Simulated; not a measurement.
Entries from a set of simulations; values are calculated unless marked as measured.

## Work function of Cu(110): what the settings cost and change

The cell holds 7 atoms: 7 Cu. Its edges and angles: a = 3.610 Å, b = 2.553 Å, c = 25.658 Å, α = 90.0°, β = 90.0°, γ = 90.0°. Vacuum lies along c.

```xyz
7
Lattice="3.6100 0.0000 0.0000 0.0000 2.5527 0.0000 0.0000 0.0000 25.6580" Properties=species:S:1:pos:R:3
Cu    0.0000    0.0000    9.0000
Cu    1.8050    1.2763   10.2763
Cu    0.0000    0.0000   11.5527
Cu    1.8050    1.2763   12.8290
Cu    0.0000    0.0000   14.1053
Cu    1.8050    1.2763   15.3816
Cu    0.0000    0.0000   16.6580
```

* method: plane-wave DFT, PBE, built-in PAW (and 7 further levels or steps)
* program: unnamed code
* settings of one run: metal Cu, face 110, setting PBE, built-in PAW (420 eV)
* cost: 10 runs, 23 min in all on 2 threads of Intel Xeon 6975P-C (Granite Rapids), shared host (the runs of this entry)
* notes: The program’s warnings: xc potential rough in thin density. The ladder’s slabs use the tabulated experimental lattice constant (two decimals; a low-temperature value for the alkali metals).
* work function, PBE, built-in PAW (420 eV): 4.317 eV
* work function, LDA, built-in PAW (420 eV): 4.676 eV
* work function, RPBE, built-in PAW (420 eV): 4.139 eV
* work function, r2SCAN, built-in PAW (500 eV): 4.298 eV
* work function, LDA, norm-conserving (1252 eV): 4.691 eV
* work function, PBE, all layers relaxed: 4.346 eV

PBE on the default files gives 4.32 eV, and the settings tried spread the value from 4.14 to 4.69 eV. At one geometry LDA lies 0.36 eV above PBE.

[Logs are printed without paths, hosts, clocks, repeated set-up lines and the standing remarks that a program may print on its own settings, such as how far it seeks lower states.]

[Hosts, paths, dates, database ids (printed as entryN), source tags and the programs' standing remarks are cut or masked in the printed files.]

[Maps of the electrostatic potential energy from the program leave out the sawtooth potential of an applied field or a dipole correction, so their vacuum need not be flat; planar profiles and work functions include it.]
